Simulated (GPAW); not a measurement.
Entries from a set of simulations; values are calculated unless marked as measured. Some values are withheld and marked by numbers in brackets.

## Screening of a field by 1T-HgI2 monolayer

The cell holds 3 atoms: 2 I and 1 Hg. Its edges and angles: a = 4.388 Å, b = 4.388 Å, c = 21.480 Å, α = 90.0°, β = 90.0°, γ = 120.0°. Vacuum lies along c.

```xyz
3
Lattice="4.3884 0.0000 0.0000 -2.1942 3.8005 0.0000 0.0000 0.0000 21.4798" Properties=species:S:1:pos:R:3
I     2.1942    1.2668    9.0000
Hg    0.0000    0.0000   10.7399
I     0.0000    2.5337   12.4798
```

* method: GPAW, PAW setups; slab in vacuum (and 2 further levels or steps)
* program: GPAW 26.7.0
* settings of one run: mode pw, cutoff 400 eV, PBE, k mesh (9, 9), fermi-dirac smearing, smearing width 0.05 eV, nbands 160, dipole on, probe 6.8 Å, vac 9 Å
* cost: 10 runs, 30 min in all on 1 thread of AMD EPYC 7R13 (Zen 3), shared host (the runs of this entry)
* notes: The layer’s cell and atoms come from the relaxation; spin-orbit coupling and temperature are left out.
* work function, both faces (Fermi level placed in the gap by the smearing): 5.46 eV
* ionisation energy from the upper face (highest filled level on the mesh): 6.24 eV
* electron affinity from the upper face (lowest empty Kohn-Sham level on the mesh): 4.68 eV
* dipole along the normal: 5.7e-4 e Å, near the numerical noise
* induced dipole per field: [1]
* out-of-plane polarisability per area, α/(ε0 A): 5.54 Å

Q: Give the missing entries.

[1] induced dipole per field (1T-HgI2 monolayer): 0.511 e Å per V/Å. The field induces 0.511 e Å per V/Å, a polarisable thickness α/(ε0 A) of 5.54 Å beside 3.48 Å between the outermost nuclei. A perfect conductor would give the distance between its two image planes; a dielectric of thickness t gives t(1 - 1/ε).

[Logs are printed without paths, hosts, clocks, repeated set-up lines and the standing remarks that a program may print on its own settings, such as how far it seeks lower states.]

[Hosts, paths, dates, database ids (printed as entryN), source tags and the programs' standing remarks are cut or masked in the printed files.]
